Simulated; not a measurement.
## Tc of ZrC (Fm-3m) from its phonons

Wanted: λ, ω_log and Tc of ZrC (Fm-3m). The cell shown first is a relaxed one, from steps not shown here.

Method: DFT PBE, scalar-relativistic, plane waves, PAW; PAW set soft_1.

### 1. The cell after earlier relaxation steps

It takes space group Fm-3m (No. 225, cubic). Conventional cell: a = 4.709 Å, b = 4.709 Å, c = 4.709 Å, α = 90.00°, β = 90.00°, γ = 90.00°. Zr has 6 C at 2.35 Å nearest. Nearest to C lie 6 Zr at 2.35 Å. Farther neighbours are not listed.

Coordinates:

```cif
data_structure
_symmetry_space_group_name_H-M 'Fm-3m'
_symmetry_Int_Tables_number 225
_cell_length_a 4.7093
_cell_length_b 4.7093
_cell_length_c 4.7093
_cell_angle_alpha 90.000
_cell_angle_beta 90.000
_cell_angle_gamma 90.000
_cell_volume 104.44
loop_
_atom_site_label
_atom_site_type_symbol
_atom_site_symmetry_multiplicity
_atom_site_Wyckoff_symbol
_atom_site_fract_x
_atom_site_fract_y
_atom_site_fract_z
_atom_site_occupancy
Zr1 Zr 4 b 0.50000 0.00000 0.00000 1
C1 C 4 a 0.00000 0.00000 0.00000 1
```

### 2. Electron–phonon run: q 3×3×3, k 12×12×12, scattering 16×16×16

The run that gives the couplings also evaluates McMillan's and Allen and Dynes's formulas and, where asked, the Eliashberg equations, over a range of μ*.

File input.yaml:

```yaml
crystal:
  lattice:
    - [0.0, 2.3546372346, 2.3546372346]
    - [2.3546372346, 0.0, 2.3546372346]
    - [2.3546372346, 2.3546372346, 0.0]
  atoms:
    - { symbol: Zr, position: [0.5, 0.5, 0.5] }
    - { symbol: C, position: [0.0, 0.0, 0.0] }
kpoints:
  mp_grid: { grid: [12, 12, 12] }
hamiltonian:
  xc: pbe
  pseudopotentials: { kind: paw, paw: { folder: soft_1 } }
scf:
  occupations: { method: methfessel_paxton, width: 0.2 }
output:
  eigenvalues: true
phonons:
  method: dfpt
  qmesh: [3, 3, 3]
  temperatures: { t_max: 1000, t_step: 50 }
  qpath:
    path:
      - [[0.0, 0.0, 0.0], [0.5, 0.0, 0.5], [0.625, 0.25, 0.625]]
      - [[0.375, 0.375, 0.75], [0.0, 0.0, 0.0], [0.5, 0.5, 0.5], [0.5, 0.25, 0.75], [0.5, 0.0, 0.5]]
    npoints: 10
  electrical_resistivity:
    mesh: [16, 16, 16]
    temperatures: [20.0, 50.0, 80.0, 100.0, 150.0, 200.0, 273.0, 300.0, 400.0, 500.0, 600.0, 800.0]
  superconductivity: { mesh: [16, 16, 16] }
```

Started as:

```console
$ dft run input.yaml --threads 8 --pin off --max-ram 20480MiB --backend cpu --events-out ev --progress --plain --runs-dir out
```

Numbers of over 12 decimals in the logs are rounded to 6 here.

Log:

```text
Engine: dft, aarch64-unknown-linux-gnu
Pseudopotentials: kind: paw
Pseudopotential: Zr, paw, valence charge 12, recommended cutoff 420 eV (normal), soft_1/Zr.paw
Pseudopotential: C, paw, valence charge 4, recommended cutoff 420 eV (normal), soft_1/C.paw
Functional definition: PBE
  parameter kappa = 0.804
  parameter beta = 0.066725
  exchange = pbe_x(kappa = kappa, mu = beta*pi^2/3)
  correlation = pbe_c(beta = beta)
Crystal: 2 atoms, lattice volume = 26.110 Å³
Basis set: ecut = 420 eV, 531 PW (Γ), exchange–correlation on 48×48×48 points (8 copies of the dense FFT grid, shifted against one another)
Bands: 12, of which v1, the nominal top of the filled ones, is band 8 counted from 1 (7 counted from 0)
Symmetry: 48 space group operations
k-points: 72 of 1728
Non-local potential: Zr, projectors of the file, l = 0: 3, l = 1: 2, l = 2: 2, l = 3: 1
Non-local potential: C, projectors of the file, l = 0: 2, l = 1: 2, l = 2: 1
PAW form: soft (Blöchl's): semilocal exchange-correlation on the pseudo side does not see the compensation charge
PAW one-centre angular grid: Zr, 590 points (default); XC on 64 Gauss nodes
PAW one-centre angular grid: C, 110 points (default); XC on 64 Gauss nodes
Initial density: superposition of atomic densities (chi_scale 0.1, normalization cell, long waves kept (reshape's long-wave potential 0.00 eV rms))
Initial wavefunctions: pseudopotential atomic-orbital guess
Functional: x = pbe(κ = 0.804, μ = 0.219515), c = pbe(β = 0.066725)
SCF iter   1: F=—  HF=-4437.154106 eV  |F-HF|=—  |Δ(HF+E_count)|=         —  Δρ=8.65e-2  dr2=3.04e0  ethr=3.10e-3  ⟨swp⟩=5.0  Hψ=4351  notcnv=0
preconditioner: auto → none  [insulator: Δε(μ)=0.142 eV  Ē_g=18.128 eV  σ=0.200 eV  W_gap=0.56  n_scr=8 (ndim 8)  ℏωp=27.2 eV  f_vac=0.000  D(μ)=0.15/eV (n_scr^D=0)  ε∞_Penn≈3.2]
SCF iter   2: F=—  HF=-4436.583142 eV  |F-HF|=—  |Δ(HF+E_count)|=   5.71e-1  S|Δr|=    0.00e0  Δρ=2.96e-2  dr2=3.36e-1  ethr=3.10e-3  ⟨swp⟩=2.3  Hψ=1922  notcnv=0
SCF iter   3: F=—  HF=-4436.519181 eV  |F-HF|=—  |Δ(HF+E_count)|=   6.40e-2  S|Δr|=    0.00e0  Δρ=5.03e-3  dr2=4.21e-3  ethr=2.10e-3  ⟨swp⟩=2.1  Hψ=1395  notcnv=0
SCF iter   4: F=—  HF=-4436.519831 eV  |F-HF|=—  |Δ(HF+E_count)|=   6.50e-4  S|Δr|=    0.00e0  Δρ=6.88e-4  dr2=4.45e-5  ethr=2.63e-5  ⟨swp⟩=2.6  Hψ=1377  notcnv=0
SCF iter   5: F=—  HF=-4436.519886 eV  |F-HF|=—  |Δ(HF+E_count)|=   5.47e-5  S|Δr|=    0.00e0  Δρ=1.04e-4  dr2=9.31e-7  ethr=2.78e-7  ⟨swp⟩=2.1  Hψ=1433  notcnv=0
SCF iter   6: F=—  HF=-4436.519886 eV  |F-HF|=—  |Δ(HF+E_count)|=   3.36e-7  S|Δr|=    0.00e0  Δρ=5.68e-6  dr2=6.05e-9  ethr=5.82e-9  ⟨swp⟩=2.8  Hψ=1471  notcnv=0
SCF iter   7: F=—  HF=-4436.519886 eV  |F-HF|=—  |Δ(HF+E_count)|=   1.56e-9  S|Δr|=    0.00e0  Δρ=8.21e-7  dr2=1.47e-10  ethr=3.78e-11  ⟨swp⟩=2.0  Hψ=1443  notcnv=0
SCF iter   8: F=-4436.519886 eV  HF=-4436.519886 eV  |F-HF|=2.73e-12  |Δ(HF+E_count)|=  4.82e-11  S|Δr|=    0.00e0  Δρ=4.40e-8  dr2=2.04e-13  ethr=1.00e-12  ⟨swp⟩=5.7  Hψ=3537  notcnv=0
SCF 1 converged in 8 iterations: F = -4436.519886 eV  dr2 = 2.04e-13
  greatest PAW one-centre occupation: 0.997 electrons in one spin orbital (limit 2), on the Zr atom at site 0 (counted from 0), in its partial waves of l = 0
Initial density: read from a saved state, or passed on in memory by an earlier SCF of this step, an earlier step, the calling program or the single point that the run made first
iter 1 solved again at ethr=6.11e-8 eV; its pass at ethr=3.10e-3 eV (dr2=9.78e-6 eV) is discarded
SCF iter   1: F=—  HF=-4436.519885 eV  |F-HF|=—  |Δ(HF+E_count)|=         —  Δρ=9.80e-7  dr2=3.52e-10  ethr=6.11e-8  ⟨swp⟩=3.3  Hψ=7060  notcnv=0
eigensolver tolerance schedule: the retry pair's looser diagonalisation over-reported the residual by 27750.94 of it (diagonalisation noise at 1.21 of the residual, at the tolerance the schedule requests for it); recorded, not acted on — ethr = c·dr2/N_el stays at c = 1.0e-1
preconditioner: auto → none  [metal: Δε(μ)=0.106 eV  Ē_g=17.983 eV  σ=0.200 eV  W_gap=0.40  n_scr=8 (ndim 8)  ℏωp=27.2 eV  f_vac=0.000  D(μ)=0.38/eV (n_scr^D=0)]
[...]
SCF iter   3: F=—  HF=-4436.519886 eV  |F-HF|=—  |Δ(HF+E_count)|=  2.55e-11  S|Δr|=    0.00e0  Δρ=4.02e-7  dr2=5.61e-11  ethr=1.12e-12  ⟨swp⟩=1.1  Hψ=869  notcnv=0
SCF iter   4: F=-4436.519886 eV  HF=-4436.519886 eV  |F-HF|=1.00e-11  |Δ(HF+E_count)|=  1.18e-11  S|Δr|=    0.00e0  Δρ=1.64e-7  dr2=9.63e-12  ethr=1.00e-12  ⟨swp⟩=1.4  Hψ=2047  notcnv=0
SCF 2 converged in 4 iterations: F = -4436.519886 eV  dr2 = 9.63e-12
phonons: the bands overlap, so this run is a metal and interpolates without the dipole-dipole term. If the crystal is really an insulator or semiconductor, its LO-TO splitting is missing
NSCF: frozen V_eff on 72 k-points
NSCF: frozen V_eff on 163 k-points
DFPT response loops at q = (0, 0, 0) (fractional): preconditioner auto → Kerker (q_TF=auto, 2.514 Å⁻¹) (partly filled bands, converged f_vac=0.000); β = 1.00, the filter's whole step (`scf.mixing.beta` (0.50) is not read by the response loops under this deck's `scf.mixing.preconditioner`; to damp them name `kerker` or `kerker_dos`, under which they read `scf.mixing.beta`, and type it under 1.00, their step now; both keys bind the ground state too); Broyden in place of MSR1
NSCF: frozen V_eff on 1872 k-points
DFPT response loops at q = (0, 0, 0.333333) (fractional): mixed as the last ones told, above
NSCF: frozen V_eff on 1020 k-points
DFPT response loops at q = (0, 0.333333, 0.333333) (fractional): mixed as the last ones told, above
NSCF: frozen V_eff on 1872 k-points
DFPT response loops at q = (0, 0.333333, -0.333333) (fractional): mixed as the last ones told, above
SCF iter   1: F=—  HF=-4437.154106 eV  |F-HF|=—  |Δ(HF+E_count)|=         —  Δρ=8.65e-2  dr2=3.04e0  ethr=3.10e-3  ⟨swp⟩=5.0  Hψ=4351  notcnv=0
SCF iter   2: F=—  HF=-4436.583142 eV  |F-HF|=—  |Δ(HF+E_count)|=   5.71e-1  S|Δr|=    0.00e0  Δρ=2.96e-2  dr2=3.36e-1  ethr=3.10e-3  ⟨swp⟩=2.3  Hψ=1922  notcnv=0
SCF iter   3: F=—  HF=-4436.519181 eV  |F-HF|=—  |Δ(HF+E_count)|=   6.40e-2  S|Δr|=    0.00e0  Δρ=5.03e-3  dr2=4.21e-3  ethr=2.10e-3  ⟨swp⟩=2.1  Hψ=1395  notcnv=0
SCF iter   4: F=—  HF=-4436.519831 eV  |F-HF|=—  |Δ(HF+E_count)|=   6.50e-4  S|Δr|=    0.00e0  Δρ=6.88e-4  dr2=4.45e-5  ethr=2.63e-5  ⟨swp⟩=2.6  Hψ=1377  notcnv=0
SCF iter   5: F=—  HF=-4436.519886 eV  |F-HF|=—  |Δ(HF+E_count)|=   5.47e-5  S|Δr|=    0.00e0  Δρ=1.04e-4  dr2=9.31e-7  ethr=2.78e-7  ⟨swp⟩=2.1  Hψ=1433  notcnv=0
SCF iter   6: F=—  HF=-4436.519886 eV  |F-HF|=—  |Δ(HF+E_count)|=   3.36e-7  S|Δr|=    0.00e0  Δρ=5.68e-6  dr2=6.05e-9  ethr=5.82e-9  ⟨swp⟩=2.8  Hψ=1471  notcnv=0
[...]
300.00      1.9589e1              no      1.9589e1      1.9589e1      1.9589e1        2.1217e1          1.8984e1
    400.00      2.9453e1              no      2.9453e1      2.9453e1      2.9453e1        3.1285e1          2.8473e1
    500.00      3.8577e1              no      3.8577e1      3.8577e1      3.8577e1        4.0770e1          3.7249e1
    600.00      4.7021e1              no      4.7021e1      4.7021e1      4.7021e1        4.9735e1          4.5365e1
    800.00      6.2468e1              no      6.2468e1      6.2468e1      6.2468e1        6.6433e1          6.0165e1
  mean free path at 20 K (of a tensor a third of its trace): 125860 nm by what each carries, 88762 by the Fermi surface alone
  Hall coefficient in a weak field at 20 K (a third of the trace): (none: it, or that of a finer mesh, parts from a neighbouring mesh's by over half of the finer one's) (as a tensor it moves by 103.2 % between the two finest meshes); by each state's relaxation time: -8.020e-10 m³/C; by a constant relaxation time: -5.516e-11 m³/C
  mean free path at 50 K (of a tensor a third of its trace): 2510 nm by what each carries, 1676 by the Fermi surface alone
  mean free path at 80 K (of a tensor a third of its trace): 492 nm by what each carries, 343 by the Fermi surface alone
  mean free path at 100 K (of a tensor a third of its trace): 254 nm by what each carries, 182 by the Fermi surface alone
  mean free path at 150 K (of a tensor a third of its trace): 85.2 nm by what each carries, 64.5 by the Fermi surface alone
  Hall coefficient in a weak field at 150 K (a third of the trace): 4.773e-10 m³/C (as a tensor it moves by 33.9 % between the two finest meshes); by each state's relaxation time: 3.557e-10 m³/C; by a constant relaxation time: -5.244e-11 m³/C
  mean free path at 200 K (of a tensor a third of its trace): 43.0 nm by what each carries, 33.8 by the Fermi surface alone
  Hall coefficient in a weak field at 200 K (a third of the trace): 4.219e-10 m³/C (as a tensor it moves by 22.1 % between the two finest meshes); by each state's relaxation time: 2.975e-10 m³/C; by a constant relaxation time: -4.992e-11 m³/C
  mean free path at 273 K (of a tensor a third of its trace): 23.1 nm by what each carries, 18.9 by the Fermi surface alone
  Hall coefficient in a weak field at 273 K (a third of the trace): 4.028e-10 m³/C (as a tensor it moves by 12.9 % between the two finest meshes); by each state's relaxation time: 2.718e-10 m³/C; by a constant relaxation time: -4.339e-11 m³/C
  mean free path at 300 K (of a tensor a third of its trace): 19.6 nm by what each carries, 16.2 by the Fermi surface alone
  Hall coefficient in a weak field at 300 K (a third of the trace): 4.036e-10 m³/C (as a tensor it moves by 12.1 % between the two finest meshes); by each state's relaxation time: 2.713e-10 m³/C; by a constant relaxation time: -4.037e-11 m³/C
  mean free path at 400 K (of a tensor a third of its trace): 12.7 nm by what each carries, 10.8 by the Fermi surface alone
  Hall coefficient in a weak field at 400 K (a third of the trace): 4.247e-10 m³/C (as a tensor it moves by 12.1 % between the two finest meshes); by each state's relaxation time: 2.902e-10 m³/C; by a constant relaxation time: -2.739e-11 m³/C
  mean free path at 500 K (of a tensor a third of its trace): 9.60 nm by what each carries, 8.22 by the Fermi surface alone
  Hall coefficient in a weak field at 500 K (a third of the trace): 4.590e-10 m³/C (as a tensor it moves by 11.1 % between the two finest meshes); by each state's relaxation time: 3.235e-10 m³/C; by a constant relaxation time: (none: it, or that of a finer mesh, parts from a neighbouring mesh's by over half of the finer one's)
  mean free path at 600 K (of a tensor a third of its trace): 7.81 nm by what each carries, 6.75 by the Fermi surface alone
  Hall coefficient in a weak field at 600 K (a third of the trace): 4.948e-10 m³/C (as a tensor it moves by 14.7 % between the two finest meshes); by each state's relaxation time: 3.585e-10 m³/C; by a constant relaxation time: (none: it, or that of a finer mesh, parts from a neighbouring mesh's by over half of the finer one's)
  mean free path at 800 K (of a tensor a third of its trace): 5.76 nm by what each carries, 5.08 by the Fermi surface alone
  Hall coefficient in a weak field at 800 K (a third of the trace): 5.551e-10 m³/C (as a tensor it moves by 21.8 % between the two finest meshes); by each state's relaxation time: 4.183e-10 m³/C; by a constant relaxation time: 3.253e-11 m³/C
  the resistivity times a path that all electrons share, by the Fermi surface of the deck's mesh alone (a third of the trace): 3.173e-15 Ω·m²
  not converged in the mesh (λ; λ_tr; the resistivity at 20 K by 51.72 %; the resistivity at 50 K by 9.21 %; the resistivity at 150 K by 5.81 %; the resistivity at 200 K by 7.78 %; the resistivity at 273 K by 9.35 %; the resistivity at 300 K by 9.74 %; the resistivity at 400 K by 11.07 %; the resistivity at 500 K by 13.24 %; the resistivity at 600 K by 14.17 %; the resistivity at 800 K by 16.15 %): between neighbouri [...]
  vibrations of 27 cells: unjudged by the run; compare a larger repeat
  the changes of the potential over all sites missed a rigid shift's by 0.00 % (the site terms' by 0.00 %)
  at the force constants' own smearing the fine mesh and the k-points of their solves give squared frequencies that differ by 5.4 % of the larger at the most, at (0, 0, 0)
--- Superconductivity: potentials and phonons of a 3×3×3 supercell ---
           mesh         λ    ħω_log (meV)  μ* declared at (meV)
       16×16×16    0.1941          40.440               48.941
          8×8×8    0.1886          41.658               50.004
          4×4×4    0.1121          43.070               50.442
  λ by the species' shares of the modes' patterns: Zr 0.0743, C 0.1198
  with the Fermi level up to 80.4 meV (the hardest mode) off, states and modes as they are: density of states 0.1310 to 0.3459 /eV of one spin and cell, λ 0.1649 to 0.2571
  transition temperature on the deck's mesh (K), isotropic and anisotropic, restricted to the Fermi surface (FSR) and over the full bandwidth (FBW), and the last with the density of states resolved in a narrower window:
        μ*   McMillan   Allen–Dynes      iso. FSR      iso. FBW    aniso. FSR    aniso. FBW  narrow window
      0.08      0.003         0.003    none_found    none_found    none_found    none_found     none_found
      0.10      0.000         0.000    none_found    none_found    none_found    none_found     none_found
      0.12      0.000         0.000    none_found    none_found    none_found    none_found     none_found
      0.13      0.000         0.000    none_found    none_found    none_found    none_found     none_found
      0.14      0.000         0.000    none_found    none_found    none_found    none_found     none_found
      0.16      0.000         0.000    none_found    none_found    none_found    none_found     none_found
      0.20          -             -    none_found    none_found    none_found    none_found     none_found
  none_found: no transition down to 0.1 K
  isotope coefficients −∂ln Tc/∂ln M under μ* = 0.13, the force constants as they are, of the isotropic transitions restricted to the Fermi surface and over the full bandwidth: Zr - and -, C - and -
  not converged in the mesh (λ): between neighbouring meshes, the two finest first, λ moves by 2.85 % and 40.57 % and the anisotropic transition temperature over the full bandwidth at μ* = 0.13 by nothing (neither mesh has one) and nothing (neither mesh has one); converged means that the two finest part by at most 2.00 % and 5.00 %
  vibrations of 27 cells: unjudged by the run; compare a larger repeat
  the changes of the potential over all sites missed a rigid shift's by 0.00 % (the site terms' by 0.00 %)
  at the force constants' own smearing the fine mesh and the k-points of their solves give squared frequencies that differ by 5.4 % of the larger at the most, at (0, 0, 0)
[key lines of the parts left out:]
SCF converged after 8 iterations
Free energy (F): -4436.519886 eV
Fermi energy:    14.787868 eV
```

The job ended after 56 s (8 threads of Arm Neoverse V1, shared host; peak memory 1.6 GiB).

This step gave:

```
volume per atom                                                                : 13.05 Å³/atom
metallic on mesh                                                               : yes
gap on the k-mesh                                                              : 0 eV
zero point energy                                                              : 0.1350 eV/cell
share of imaginary modes in the plain interpolation between solved wavevectors : 0
highest frequency, solved or plainly interpolated                              : 684.8 cm⁻¹
Debye temperature (second moment)                                              : 740 K
resistivity at 300 K                                                           : 19.59 μΩ cm
coupling constant λ                                                            : 0.1941
density of states at the Fermi level                                           : 0.1555 states/eV a spin and cell
log mean phonon energy ħω_log                                                  : 40.44 meV
transport coupling constant λ_tr                                               : 0.2266, 0.2266, 0.2266 (xx, yy, zz)
Drude plasma energy                                                            : 3.142, 3.142, 3.142 eV (xx, yy, zz)
resistivity times mean free path                                               : 31.73, 31.73, 31.73 × 10⁻¹⁶ Ω m² (xx, yy, zz)
second-moment phonon energy ħω₂                                                : 48.94 meV
coupling λ by branch                                                           : 0.029, 0.026, 0.0175, 0.0516, 0.0427, 0.0274 (branches by rank of frequency)
```

An empty cell: under 1 mK by a formula, or no transition down to the floor of the Eliashberg search. Transition temperatures:

```
  μ*  McMillan Tc (K)  Allen–Dynes Tc (K)
0.08          0.00269              0.0027
 0.1                -                   -
0.12                -                   -
0.13                -                   -
0.14                -                   -
0.16                -                   -
 0.2                -                   -
```

(Part 1 of 2 ends here.)

[Logs are printed without paths, hosts, clocks, repeated set-up lines and the standing remarks that a program may print on its own settings, such as how far it seeks lower states.]

[Hosts, paths, dates, database ids (printed as entryN), source tags and the programs' standing remarks are cut or masked in the printed files.]
